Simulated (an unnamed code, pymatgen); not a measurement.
## An unknown phase: cell and symmetry from its lines

Radiation: X-rays of λ = 0.6887 Å. One phase. It contains Ga, Na and F.

Calculated pattern (pymatgen): kinematic powder X-ray diffraction, neutral independent atoms without anomalous dispersion, Lorentz-polarisation factor of an unpolarised beam without monochromator, isotropic B of 0.93 Å² (Ga), 1.44 Å² (Na) and 1.48 Å² (F). Listed are lines of intensity 1 or more between 1° and 35°.

| 2θ (°) | d (Å) | I |
| --- | --- | --- |
| 6.623 | 5.9612 | 100.0 |
| 10.102 | 3.9111 | 94.0 |
| 13.268 | 2.9806 | 9.1 |
| 13.510 | 2.9276 | 84.5 |
| 13.796 | 2.8670 | 66.2 |
| 18.980 | 2.0886 | 1.4 |
| 19.151 | 2.0701 | 79.5 |
| 19.186 | 2.0663 | 44.6 |
| 19.959 | 1.9871 | 29.5 |
| 20.284 | 1.9556 | 21.6 |
| 21.696 | 1.8296 | 22.1 |
| 23.370 | 1.7003 | 6.7 |
| 23.679 | 1.6783 | 29.6 |
| 24.180 | 1.6441 | 22.2 |
| 25.256 | 1.5751 | 2.7 |
| 26.719 | 1.4903 | 4.0 |
| 27.212 | 1.4638 | 21.4 |
| 27.238 | 1.4624 | 26.1 |
| 27.798 | 1.4335 | 33.5 |
| 28.037 | 1.4216 | 7.0 |
| 29.095 | 1.3709 | 4.0 |
| 30.054 | 1.3281 | 2.0 |
| 30.387 | 1.3139 | 2.7 |
| 30.498 | 1.3093 | 11.7 |
| 30.631 | 1.3037 | 6.1 |
| 31.677 | 1.2617 | 2.9 |
| 31.889 | 1.2535 | 2.6 |
| 33.083 | 1.2095 | 6.7 |
| 33.512 | 1.1944 | 5.5 |
| 33.978 | 1.1785 | 13.5 |

Q: What are the crystal system, the lattice parameters and the possible space groups?

A cell with tetragonal axes accounts for every line: 1/d² = (h² + k²)/a² + l²/c². Least squares over the listed lines gives 1/a² = 0.058339 and 1/c² = 0.007035 Å⁻².

```
2θ (°)  1/d² obs  hkl  1/d² calc
 6.623   0.02814  002    0.02814
10.102   0.06537  101    0.06537
13.268   0.11255  004    0.11256
13.510   0.11668  110    0.11668
13.796   0.12165  103    0.12165
18.980   0.22925  114    0.22924
19.151   0.23336  200    0.23335
19.186   0.23421  105    0.23422
19.959   0.25327  006    0.25327
20.284   0.26149  202    0.26149
21.696   0.29872  211    0.29873
23.370   0.34593  204    0.34592
23.679   0.35500  213    0.35501
24.180   0.36996  116    0.36994
25.256   0.40307  107    0.40306
26.719   0.45025  008    0.45025
27.212   0.46670  220    0.46671
27.238   0.46757  215    0.46757
27.798   0.48662  206    0.48662
28.037   0.49485  222    0.49485
29.095   0.53208  301    0.53208
30.054   0.56692  118    0.56693
30.387   0.57925  224    0.57927
30.498   0.58339  310    0.58339
30.631   0.58837  303    0.58836
31.677   0.62819  109    0.62819
31.889   0.63641  217    0.63641
33.083   0.68360  208    0.68360
33.512   0.70094  305    0.70093
33.978   0.71999  226    0.71997
```

Cell: a = 4.1402 Å, c = 11.9224 Å; volume 204.4 Å³.

All indices obey h+k+l=2n, so the lattice is body-centred (I). The space group sets no further condition on zones or rows. Absences alone leave I4, I-4, I4/m, I422, I4mm, I-4m2, I-42m and I4/mmm; intensities must choose among them.

The lines alone don't give the cell's content. In the model, 2 formula units of Na2GaF4 fill the cell, 14.6 Å³ a site, density 3.12 g/cm³.

The pattern was computed from this structure, Na2GaF4, I4/mmm (no. 139):

```csv
site,atom,x,y,z
2a,Ga,0,0,0
4e,Na,1/2,1/2,0.1456
4c,F,1/2,0,0
4e,F,1/2,1/2,0.3287
```

A made-up structure: cell and coordinates come from a PBEsol relaxation of a made-up starting structure.

Run times and hardware (Na2GaF4), all on 4 threads of Intel Xeon Platinum 8488C (Sapphire Rapids), shared host:

| program | run | level | atoms | k-mesh | cutoff | wall time |
| --- | --- | --- | --- | --- | --- | --- |
| pymatgen | X-ray powder pattern | – | – | – | – | 1.6 s |
| unnamed code | cell relaxation | PBEsol | 7 | 10×10×10 | 420 eV | 42 s |

[Logs are printed without paths, hosts, clocks, repeated set-up lines and the standing remarks that a program may print on its own settings, such as how far it seeks lower states.]

[A formula made up here can match a known compound.]
